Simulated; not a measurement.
# N on Pb(110): change of the work function, part 2 of 5

Wanted: Δφ(θ) for N/Pb(110), starting from the longbridge site.

Plane-wave DFT, LDA, built-in PAW (the session's first sound run).

So far, work function, upper face (eV): step 2 (the clean slab) 4.02.

### 3. The covered slab, k-mesh 3×5×1, coverage 0.25 ML

System of this step: Pb20N (N/Pb(110)). The cell holds 21 atoms: 20 Pb and 1 N. Its edges and angles: a = 9.900 Å, b = 7.000 Å, c = 24.980 Å, α = 90.0°, β = 90.0°, γ = 90.0°. Vacuum lies along c.

The clean slab as it ended is repeated in the plane and the adsorbate is set on one face; the cell's size fixes the coverage, and the k-mesh shrinks with it to keep the sampling density about even. Adsorbate and upper layers relax, since the dipole depends on the height.

Contents of input.yaml:

```yaml
crystal:
  lattice:
    - [9.9, 0.0, 0.0]
    - [0.0, 7.0003571338, 0.0]
    - [0.0, 0.0, 24.9804081015]
  atoms:
    - { symbol: Pb, position: [0.0, 0.0, 0.3602823446] }
    - { symbol: Pb, position: [0.25, 0.25, 0.4303408192] }
    - { symbol: Pb, position: [0.0, 0.0, 0.4909223224] }
    - { symbol: Pb, position: [0.25, 0.25, 0.565471474] }
    - { symbol: Pb, position: [0.0, 0.0, 0.6197019696] }
    - { symbol: Pb, position: [0.0, 0.5, 0.3602823446] }
    - { symbol: Pb, position: [0.25, 0.75, 0.4303408192] }
    - { symbol: Pb, position: [0.0, 0.5, 0.4909223224] }
    - { symbol: Pb, position: [0.25, 0.75, 0.565471474] }
    - { symbol: Pb, position: [0.0, 0.5, 0.6197019696] }
    - { symbol: Pb, position: [0.5, 0.0, 0.3602823446] }
    - { symbol: Pb, position: [0.75, 0.25, 0.4303408192] }
    - { symbol: Pb, position: [0.5, 0.0, 0.4909223224] }
    - { symbol: Pb, position: [0.75, 0.25, 0.565471474] }
    - { symbol: Pb, position: [0.5, 0.0, 0.6197019696] }
    - { symbol: Pb, position: [0.5, 0.5, 0.3602823446] }
    - { symbol: Pb, position: [0.75, 0.75, 0.4303408192] }
    - { symbol: Pb, position: [0.5, 0.5, 0.4909223224] }
    - { symbol: Pb, position: [0.75, 0.75, 0.565471474] }
    - { symbol: Pb, position: [0.5, 0.5, 0.6197019696] }
    - { symbol: "N", position: [0.25, 0.0, 0.6397176554] }
kpoints:
  mp_grid: { grid: [3, 5, 1] }
hamiltonian:
  xc: lda
scf:
  occupations: { method: fermi_dirac, width: 0.1 }
  convergence: { dr2_threshold: 1.0e-08 }
efield:
  axis: 3
  dipole_correction: true
  ramp_position: 0.97
  ramp_width: 0.06
relax:
  f_tol: 0.02
  max_steps: 60
  constraints: [{ sites: [0, 1, 5, 6, 10, 11, 15, 16] }]
output:
  bader: true
  dos: { projected: true, e_range: [-8, 4] }
  write_potential: true
  write_density: true
  volumetric_format: npy
  elf: true
```

Started as:

```sh
dft run input.yaml --threads 8 --pin off --max-ram 12288MiB --backend cpu --events-out ev --progress --plain --runs-dir out
```

Numbers of over 12 decimals in the logs are rounded to 6 here.

Log:

```text
[...]
Crystal: 21 atoms, lattice volume = 1731.231 Å³
Basis set: ecut = 420 eV, 33861 PW (Γ)
Bands: 171, of which v1, the nominal top of the filled ones, is band 143 counted from 1 (142 counted from 0)
Symmetry: 4 space group operations
[...]
k-points: 6 of 15
[...]
SCF iter   1: F=—  HF=-232413.847968 eV  |F-HF|=—  |Δ(HF+E_count)|=         —  Δρ=3.56e-3  dr2=4.00e-1  ethr=1.77e-3  p=-0.115 e·Å  D=-1.20e-2 V/Å  ΔV_dip=0.30 eV  dr2_dipole=7.43e-2  V_vac-E_F(+/−)=4.29/3.99 eV  ⟨swp⟩=8.5  Hψ=4495  notcnv=0  defer=3
[...]
SCF iter   9: F=-232413.788089 eV  HF=-232413.788089 eV  |F-HF|=1.48e-9  |Δ(HF+E_count)|=   2.91e-8  Δρ=2.08e-7  dr2=1.21e-9  ethr=3.51e-12  p=-0.154 e·Å  D=-1.61e-2 V/Å  ΔV_dip=0.40 eV  dr2_dipole=1.96e-10  V_vac-E_F(+/−)=4.32/3.92 eV  ⟨swp⟩=16.5  Hψ=8618  notcnv=0
SCF 1 converged in 9 iterations: F = -232413.788089 eV  dr2 = 1.21e-9
[...]
relax step   1: F+E_penalty+E_count = -232413.78808925 eV  Δ(F+E_penalty+E_count) = +0.000e0 eV  max|allowed force component| = 1.867e0 eV/Å  Δτ_max = 0.0000 Å  (9 SCF iters, accepted)
[...]
SCF iter   9: F=-232414.342323 eV  HF=-232414.342323 eV  |F-HF|=1.14e-9  |Δ(HF+E_count)|=   2.67e-8  Δρ=2.24e-7  dr2=1.69e-9  ethr=3.51e-12  p=-0.079 e·Å  D=-8.26e-3 V/Å  ΔV_dip=0.21 eV  dr2_dipole=8.80e-11  V_vac-E_F(+/−)=4.13/3.93 eV  ⟨swp⟩=15.8  Hψ=8096  notcnv=0
SCF 2 converged in 9 iterations: F = -232414.342323 eV  dr2 = 1.69e-9
[...]
relax step   2: F+E_penalty+E_count = -232414.34232267 eV  Δ(F+E_penalty+E_count) = -5.542e-1 eV  max|allowed force component| = 7.959e-1 eV/Å  Δτ_max = 0.1948 Å  (9 SCF iters, accepted)
SCF iter   1: F=—  HF=-232414.595997 eV  |F-HF|=—  |Δ(HF+E_count)|=         —  Δρ=2.55e-3  dr2=1.66e-1  ethr=2.17e-3  p=-0.079 e·Å  D=-8.26e-3 V/Å  ΔV_dip=0.21 eV  dr2_dipole=1.16e-2  V_vac-E_F(+/−)=4.11/3.91 eV  ⟨swp⟩=5.2  Hψ=3226  notcnv=0  defer=19
[...]
SCF iter   9: F=-232414.546824 eV  HF=-232414.546824 eV  |F-HF|=4.95e-10  |Δ(HF+E_count)|=   1.08e-8  Δρ=1.96e-7  dr2=1.20e-9  ethr=3.51e-12  p=-0.022 e·Å  D=-2.26e-3 V/Å  ΔV_dip=0.06 eV  dr2_dipole=5.57e-11  V_vac-E_F(+/−)=3.98/3.92 eV  ⟨swp⟩=9.2  Hψ=6995  notcnv=0
SCF 3 converged in 9 iterations: F = -232414.546824 eV  dr2 = 1.20e-9
relax step   3: F+E_penalty+E_count = -232414.54682375 eV  Δ(F+E_penalty+E_count) = -2.045e-1 eV  max|allowed force component| = 3.826e-1 eV/Å  Δτ_max = 0.1949 Å  (9 SCF iters, accepted)
[...]
relax step   4: F+E_penalty+E_count = -232414.60769290 eV  Δ(F+E_penalty+E_count) = -6.087e-2 eV  max|allowed force component| = 1.246e-1 eV/Å  Δτ_max = 0.1714 Å  (8 SCF iters, accepted)
[...]
relax step   5: F+E_penalty+E_count = -232414.59273578 eV  Δ(F+E_penalty+E_count) = +1.496e-2 eV  max|allowed force component| = 2.532e-1 eV/Å  Δτ_max = 0.1199 Å  (8 SCF iters, rejected (line search))
[...]
relax step   6: F+E_penalty+E_count = -232414.61877067 eV  Δ(F+E_penalty+E_count) = -1.108e-2 eV  max|allowed force component| = 3.651e-2 eV/Å  Δτ_max = 0.0586 Å  (8 SCF iters, accepted)
[...]
relax step   7: F+E_penalty+E_count = -232414.61959978 eV  Δ(F+E_penalty+E_count) = -8.291e-4 eV  max|allowed force component| = 4.873e-2 eV/Å  Δτ_max = 0.0400 Å  (7 SCF iters, accepted)
[...]
relax step   8: F+E_penalty+E_count = -232414.62047703 eV  Δ(F+E_penalty+E_count) = -8.772e-4 eV  max|allowed force component| = 2.154e-2 eV/Å  Δτ_max = 0.0163 Å  (6 SCF iters, accepted)
SCF iter   1: F=—  HF=-232414.620354 eV  |F-HF|=—  |Δ(HF+E_count)|=         —  Δρ=5.89e-5  dr2=8.44e-5  ethr=1.37e-7  p=0.010 e·Å  D=1.09e-3 V/Å  ΔV_dip=-0.03 eV  dr2_dipole=1.61e-6  V_vac-E_F(+/−)=3.87/3.90 eV  ⟨swp⟩=3.5  Hψ=2519  notcnv=0  defer=15
[...]
SCF iter   6: F=-232414.620649 eV  HF=-232414.620649 eV  |F-HF|=2.15e-9  |Δ(HF+E_count)|=   1.46e-8  Δρ=1.80e-7  dr2=7.45e-10  ethr=3.51e-12  p=0.010 e·Å  D=1.07e-3 V/Å  ΔV_dip=-0.03 eV  dr2_dipole=2.94e-11  V_vac-E_F(+/−)=3.87/3.90 eV  ⟨swp⟩=12.7  Hψ=7661  notcnv=0
SCF 9 converged in 6 iterations: F = -232414.620649 eV  dr2 = 7.45e-10
relax step   9: F+E_penalty+E_count = -232414.62064933 eV  Δ(F+E_penalty+E_count) = -1.723e-4 eV  max|allowed force component| = 1.959e-3 eV/Å  Δτ_max = 0.0058 Å  (6 SCF iters, accepted)
NSCF: frozen V_eff on 6 k-points
[...]
SCF converged after 6 iterations
Free energy (F): -232414.620649 eV
[...]
Internal energy: -232414.277653 eV  (E = F + TS)
E sigma→0 (E₀):  -232414.449151 eV
Entropy (-TS):   -0.342996 eV (-16.333 meV/atom)
Fermi energy:    1.249424 eV
Dipole field:    D = 0.001070 V/Å  (p = 0.010235 e·Å, saw-weighted, corrected)
Work function:   Φ+ = 3.8742 eV   Φ− = 3.9009 eV
[...]
--- Forces (eV/Å), atoms counted from 1 ---
  atom   1  Pb     0.03420472     0.00000000     0.53549850
  atom   2  Pb     0.00000000    -0.03478551    -0.50278697
  atom   3  Pb     0.00033908     0.00000000    -0.00195862
  atom   4  Pb     0.00000000    -0.00043657    -0.00176149
  atom   5  Pb    -0.00121350     0.00000000    -0.00045452
  atom   6  Pb     0.03918644     0.00000000     0.40592634
  atom   7  Pb     0.00000000     0.03478551    -0.50278697
  atom   8  Pb    -0.00057848     0.00000000     0.00078608
  atom   9  Pb     0.00000000     0.00043657    -0.00176149
  atom  10  Pb     0.00041217     0.00000000    -0.00065338
  atom  11  Pb    -0.03420472     0.00000000     0.53549850
  atom  12  Pb     0.00000000     0.04569988    -0.43567541
  atom  13  Pb    -0.00033908     0.00000000    -0.00195862
  atom  14  Pb     0.00000000     0.00111729     0.00058813
  atom  15  Pb     0.00121350     0.00000000    -0.00045452
  atom  16  Pb    -0.03918644     0.00000000     0.40592634
  atom  17  Pb     0.00000000    -0.04569988    -0.43567541
  atom  18  Pb     0.00057848     0.00000000     0.00078608
  atom  19  Pb     0.00000000    -0.00111729     0.00058813
  atom  20  Pb    -0.00041217     0.00000000    -0.00065338
  atom  21  N      0.00000000     0.00000000     0.00037301
  max |Σ_I F_I| component: 6.10e-4 eV/Å
--- Band table (eV; the first three rows and the last of 6) ---
  k-point 0: bands = [... 139 lower, 0.5763, 0.5900, 0.7036, 1.5223, 1.5538, 1.7056, 1.8312, 1.8388, ... 24 higher]
  k-point 1: bands = [... 139 lower, 0.6583, 0.7275, 0.7995, 0.9118, 0.9189, 1.7527, 1.8689, 1.9160, ... 24 higher]
  k-point 2: bands = [... 139 lower, 0.7219, 0.8016, 0.8873, 1.2534, 1.4683, 1.5983, 1.6091, 1.7343, ... 24 higher]
  k-point 5: bands = [... 139 lower, 0.9557, 1.0341, 1.2536, 1.3582, 1.4994, 1.6248, 1.7799, 1.8612, ... 24 higher]
--- Relaxed structure (9 steps of the walk, 8 accepted, 0 SCFs on fresh bases) ---
  F+E_penalty+E_count = -232414.62064933 eV   max|allowed force component| = 1.959e-3 eV/Å
  atoms:
    - { symbol: Pb, position: [0.0, 0.0, 0.360282] }
    - { symbol: Pb, position: [0.25, 0.25, 0.430341] }
    - { symbol: Pb, position: [-0.00277482, 0.0, 0.491861] }
    - { symbol: Pb, position: [0.25, 0.272314, 0.563809] }
    - { symbol: Pb, position: [0.020489, 0.0, 0.626783] }
    - { symbol: Pb, position: [0.0, 0.5, 0.360282] }
    - { symbol: Pb, position: [0.25, 0.75, 0.430341] }
    - { symbol: Pb, position: [-0.00908877, 0.5, 0.491876] }
    - { symbol: Pb, position: [0.25, 0.727686, 0.563809] }
    - { symbol: Pb, position: [-0.00980935, 0.5, 0.621864] }
    - { symbol: Pb, position: [0.5, 0.0, 0.360282] }
    - { symbol: Pb, position: [0.750000, 0.25, 0.430341] }
    - { symbol: Pb, position: [0.502775, 0.0, 0.491861] }
    - { symbol: Pb, position: [0.750000, 0.250434, 0.564904] }
    - { symbol: Pb, position: [0.479511, 0.0, 0.626783] }
    - { symbol: Pb, position: [0.5, 0.5, 0.360282] }
    - { symbol: Pb, position: [0.750000, 0.75, 0.430341] }
    - { symbol: Pb, position: [0.509089, 0.5, 0.491876] }
    - { symbol: Pb, position: [0.750000, 0.749566, 0.564904] }
    - { symbol: Pb, position: [0.509809, 0.5, 0.621864] }
    - { symbol: N, position: [0.25, 0.0, 0.612992] }
--- Bader charges: 21 sites ---
  site symbol  charge [e]  shift [e]
     0     Pb      0.0586     0.0000
     1     Pb     -0.0336     0.0000
     2     Pb     -0.0575     0.0000
     3     Pb      0.3060     0.0000
     4     Pb      0.4046     0.0001
     5     Pb      0.0409     0.0000
     6     Pb     -0.0336     0.0000
     7     Pb     -0.0264     0.0000
     8     Pb      0.3060     0.0000
     9     Pb     -0.0450     0.0000
    10     Pb      0.0586     0.0000
    11     Pb     -0.0420     0.0000
    12     Pb     -0.0575     0.0000
    13     Pb     -0.0022     0.0000
    14     Pb      0.4046     0.0001
    15     Pb      0.0409     0.0000
    16     Pb     -0.0420     0.0000
    17     Pb     -0.0264     0.0000
    18     Pb     -0.0022     0.0000
    19     Pb     -0.0450     0.0000
    20      N     -1.2068     0.0000
  estimated error of the sums over rays = 4.2e-4 e
```

Run time: 5.1 min. Hardware: 8 threads of Intel Xeon Platinum 8175M at 2.50GHz (Skylake/Cascade Lake), shared host; peak memory 7.7 GiB.

This run has no spin polarisation although its electron count is odd.

Step by step:

| step | energy less that of the first step (eV) | largest force component (eV/Å) |
| --- | --- | --- |
| 1 | 0.0000 | 1.8665 |
| 2 | -0.5542 | 0.7959 |
| 3 | -0.7587 | 0.3826 |
| 4 | -0.8196 | 0.1246 |
| 5 | -0.8046 | 0.2532 |
| 6 | -0.8307 | 0.0365 |
| 7 | -0.8315 | 0.0487 |
| 8 | -0.8324 | 0.0215 |
| 9 | -0.8326 | 0.0020 |

Relaxation step 5 was tried and not accepted.

The run keeps the 4 symmetry operations that it works with, so distortions that break them were not tested.

The atoms that moved most (Å):

| atom | dx | dy | dz | length |
| --- | --- | --- | --- | --- |
| N21 | 0.000 | 0.000 | -0.668 | 0.668 |
| Pb5 | 0.203 | 0.000 | 0.177 | 0.269 |
| Pb15 | -0.203 | 0.000 | 0.177 | 0.269 |
| Pb9 | 0.000 | -0.156 | -0.042 | 0.162 |
| Pb4 | 0.000 | 0.156 | -0.042 | 0.162 |
| Pb10 | -0.097 | 0.000 | 0.054 | 0.111 |
| Pb20 | 0.097 | 0.000 | 0.054 | 0.111 |
| Pb18 | 0.090 | 0.000 | 0.024 | 0.093 |

The relaxed structure:

```cif
data_structure
_symmetry_space_group_name_H-M 'P 1'
_symmetry_Int_Tables_number 1
_cell_length_a 9.9000
_cell_length_b 7.0004
_cell_length_c 24.9804
_cell_angle_alpha 90.000
_cell_angle_beta 90.000
_cell_angle_gamma 90.000
_cell_volume 1731.23
loop_
_atom_site_label
_atom_site_type_symbol
_atom_site_fract_x
_atom_site_fract_y
_atom_site_fract_z
_atom_site_occupancy
Pb1 Pb 0.00000 0.00000 0.36028 1
Pb2 Pb 0.25000 0.25000 0.43034 1
Pb3 Pb 0.99723 0.00000 0.49186 1
Pb4 Pb 0.25000 0.27231 0.56381 1
Pb5 Pb 0.02049 0.00000 0.62678 1
Pb6 Pb 0.00000 0.50000 0.36028 1
Pb7 Pb 0.25000 0.75000 0.43034 1
Pb8 Pb 0.99091 0.50000 0.49188 1
Pb9 Pb 0.25000 0.72769 0.56381 1
Pb10 Pb 0.99019 0.50000 0.62186 1
Pb11 Pb 0.50000 0.00000 0.36028 1
Pb12 Pb 0.75000 0.25000 0.43034 1
Pb13 Pb 0.50277 0.00000 0.49186 1
Pb14 Pb 0.75000 0.25043 0.56490 1
Pb15 Pb 0.47951 0.00000 0.62678 1
Pb16 Pb 0.50000 0.50000 0.36028 1
Pb17 Pb 0.75000 0.75000 0.43034 1
Pb18 Pb 0.50909 0.50000 0.49188 1
Pb19 Pb 0.75000 0.74957 0.56490 1
Pb20 Pb 0.50981 0.50000 0.62186 1
N21 N 0.25000 0.00000 0.61299 1
```

This step gave:

- energy at zero smearing: -232414.4492 eV
- work function, upper face: 3.874 eV
- work function, lower face: 3.901 eV
- dipole along the normal: 0.01023 e·Å
- step between the vacuum levels: -0.02672 eV

Running mean over 1.75 Å of the planar mean; the ramp of the sawtooth is left out. The electron's electrostatic potential energy less the Fermi level by z:

z (Å), electron's electrostatic potential energy less the Fermi level (eV) and a bar from the least value:
```
      3.5       3.90 ##############################
      4.0       3.90 ##############################
      4.5       3.90 ##############################
      5.0       3.90 ##############################
      5.5       3.89 ##############################
      6.0       3.86 ##############################
      6.5       3.78 ##############################
      7.0       3.48 #############################
      7.5       2.35 ##########################
      8.0      -0.06 ###################
      8.5      -2.69 ############
      9.0      -4.54 #######
      9.5      -5.09 #####
     10.0      -5.26 #####
     10.5      -5.50 ####
     11.0      -6.14 ##
     11.5      -6.39 ##
     12.0      -6.20 ##
     12.5      -5.42 ####
     13.0      -5.06 #####
     13.5      -5.11 #####
     14.0      -5.77 ###
     14.5      -6.78 #
     15.0      -7.01 
     15.5      -6.15 ##
     16.0      -3.74 #########
     16.5      -0.71 #################
     17.0       1.93 #########################
     17.5       3.35 ############################
     18.0       3.72 ##############################
     18.5       3.83 ##############################
     19.0       3.86 ##############################
     19.5       3.87 ##############################
     20.0       3.87 ##############################
     20.5       3.87 ##############################
     21.0       3.87 ##############################
     21.5       3.87 ##############################
```

The density of states has structure finer than the step of the table below, so its rows give means over 0.25 eV, whole bins alone (the curve runs from -8 to 1.98 eV). Peaks (eV: height): -7.400: 50.0, -7.250: 42.9, -3.790: 52.9, -2.080: 39.3, 0.630: 30.0, 1.290: 49.5, 1.710: 31.6.

Density of states against energy, zero at the Fermi level; means over each step:

energy (eV), density of states (states/eV a cell) and a bar:
```
    -7.75       12.1 ###################
    -7.50       15.6 ########################
    -7.25       18.8 #############################
    -7.00       12.2 ###################
    -6.75        9.0 ##############
    -6.50        0.8 #
    -6.25        0.0 
    -6.00        0.0 
    -5.75        0.0 
    -5.50        0.0 
    -5.25        0.0 
    -5.00        0.0 
    -4.75        0.0 
    -4.50        0.0 
    -4.25        0.0 
    -4.00        0.7 #
    -3.75       10.7 #################
    -3.50        7.7 ############
    -3.25        5.2 ########
    -3.00       10.3 ################
    -2.75       10.9 #################
    -2.50       12.5 ###################
    -2.25       14.7 #######################
    -2.00       14.6 #######################
    -1.75       12.0 ##################
    -1.50        8.5 #############
    -1.25       11.7 ##################
    -1.00       15.7 ########################
    -0.75        7.5 ############
    -0.50       10.9 #################
    -0.25       11.8 ##################
     0.00       10.9 #################
     0.25        8.1 ############
     0.50       13.2 ####################
     0.75       18.2 ############################
     1.00       10.6 ################
     1.25       19.4 ##############################
     1.50       14.7 #######################
     1.75       12.5 ###################
```

Projected DOS per atom over height of the atomic layer and energy from the Fermi level. Layers: Pb4 Pb4 Pb4 Pb4 Pb4N from below.

Values in states/eV, 22 rows by 5 columns, each cell a mean:
```
0.84 0.60 0.48 0.62 0.55
0.86 0.62 0.51 0.77 0.73
0.95 0.45 0.61 0.50 0.67
0.90 0.36 0.50 0.41 0.63
0.77 0.36 0.40 0.40 0.54
0.77 0.39 0.49 0.39 0.59
0.71 0.62 0.57 0.44 0.63
0.54 0.54 0.44 0.49 0.47
0.66 0.74 0.63 0.61 0.52
0.62 0.85 0.73 0.57 0.62
0.44 0.60 0.63 0.55 0.56
0.13 0.25 0.29 0.36 0.62
0.07 0.17 0.30 0.47 0.57
0.00 0.01 0.02 0.01 0.01
0.00 0.00 0.00 0.00 0.00
0.00 0.00 0.00 0.00 0.00
0.00 0.00 0.00 0.00 0.00
0.00 0.00 0.00 0.00 0.00
0.01 0.01 0.03 0.03 0.06
0.43 0.45 0.53 0.42 0.54
0.69 0.96 0.70 0.75 0.53
0.65 0.48 0.48 0.46 0.55
```
Columns: height of the atomic layer (Å) from 9 to 15.5 (not evenly spaced); rows upwards: energy from the Fermi level (eV) from -7.96 to 1.95.

Electrostatic potential energy in the ca plane at fractional y = 0.000, with atoms of Pb and N within 0.2 Å of it. With pseudopotentials it is smooth inside the atoms' cores, unlike the true potential.

Ten even steps from '0' (-41 eV) to '9' (5 eV), each cell a mean:
```
99983021048983022048986100048999999999999999
99987201379986200379998643589999999999999999
99998877899998766899999988899999999999999999
99999999999999999999999999999999999999999999
99999999999999999999999999999999999999999999
99999999999999999999999999999999999999999999
99999999999999999999999999999999999999999999
99999999999999999999999999999999999999999999
99999888999999888899999999999999999999999999
99998534689998533689999877789999999999999999
99985000168985000158997310268999999999999999
99982032038982033038985012028999999999999999
99983021048983011048984023017999999999999999
99987201379997311379986100048999999999999999
99998867899999877899998643589999999999999999
99999999999999999999999888999999999999999999
99999999999999999999998426999999999999999999
99999999999999999999995001899999999999999999
99999999999999999999996103899999999999999999
99999999999999999999999768999999999999999999
99999888999999988999999877899999999999999999
99998534689998644689997410268999999999999999
99985000168985100168985012028999999999999999
99982032038983033038984023017999999999999999
```
Columns run along c (16.0 Å, from fractional 0.27 to 0.91 of the cell; values clipped at the 3rd and 97th percentile), rows up along a (9.9 Å). Atoms in or near the plane, at fractional coordinates: Pb at (0.36, 0.00), Pb at (0.49, 0.00), Pb at (0.63, 0.02), Pb at (0.36, 0.50), Pb at (0.49, 0.50), Pb at (0.63, 0.48), N at (0.61, 0.25).

Valence density in the ca plane at fractional y = 0.000, with atoms of Pb and N within 0.2 Å of it. It is the smooth field of the valence electrons, not physical close to the nuclei.

Ten steps, logarithmic in the rise over the least value, from '0' (0.00 × 1e0 e/Å³) to '9' (8.72 × 1e0 e/Å³), each cell a mean:
```
00135799742235799753224688752100000000000000
00123566532124577532112455431000000000000000
00012333321112343321111222210000000000000000
00000111111111121111111111000000000000000000
00000001111111111111111100000000000000000000
00000000111111110111111100000000000000000000
00000000111111111111111100000000000000000000
00000011111111111111111110000000000000000000
00001222211112222211111111110000000000000000
00012455421123455421112233321000000000000000
00124788642224788642123567642100000000000000
00135899852235899853224799853100000000000000
00135799742235799753224799863100000000000000
00123566532123566532123688742100000000000000
00012333321112333221112455431000000000000000
00000111111111111111123444311000000000000000
00000001111111111001124665310000000000000000
00000000111111100001136787420000000000000000
00000000111111110001135776420000000000000000
00000011111111111111123554310000000000000000
00001222211111222211112344321000000000000000
00012455421122455421113566532100000000000000
00124788642224688642224799853100000000000000
00135899852235899853224799863100000000000000
```
Columns run along c (16.0 Å, from fractional 0.27 to 0.91 of the cell), rows up along a (9.9 Å). Atoms in or near the plane, at fractional coordinates: Pb at (0.36, 0.00), Pb at (0.49, 0.00), Pb at (0.63, 0.02), Pb at (0.36, 0.50), Pb at (0.49, 0.50), Pb at (0.63, 0.48), N at (0.61, 0.25).

[end of part 2 of 5]

[Logs are printed without paths, hosts, clocks, repeated set-up lines and the standing remarks that a program may print on its own settings, such as how far it seeks lower states.]

[Hosts, paths, dates, database ids (printed as entryN), source tags and the programs' standing remarks are cut or masked in the printed files.]

[Maps of the electrostatic potential energy from the program leave out the sawtooth potential of an applied field or a dipole correction, so their vacuum need not be flat; planar profiles and work functions include it.]

[The density of states shown here was stored with 400 of the rows of the run's finer table, so its peaks can read low, often by over a quarter, or be missed, and its means over a window can be off by a tenth or more.]
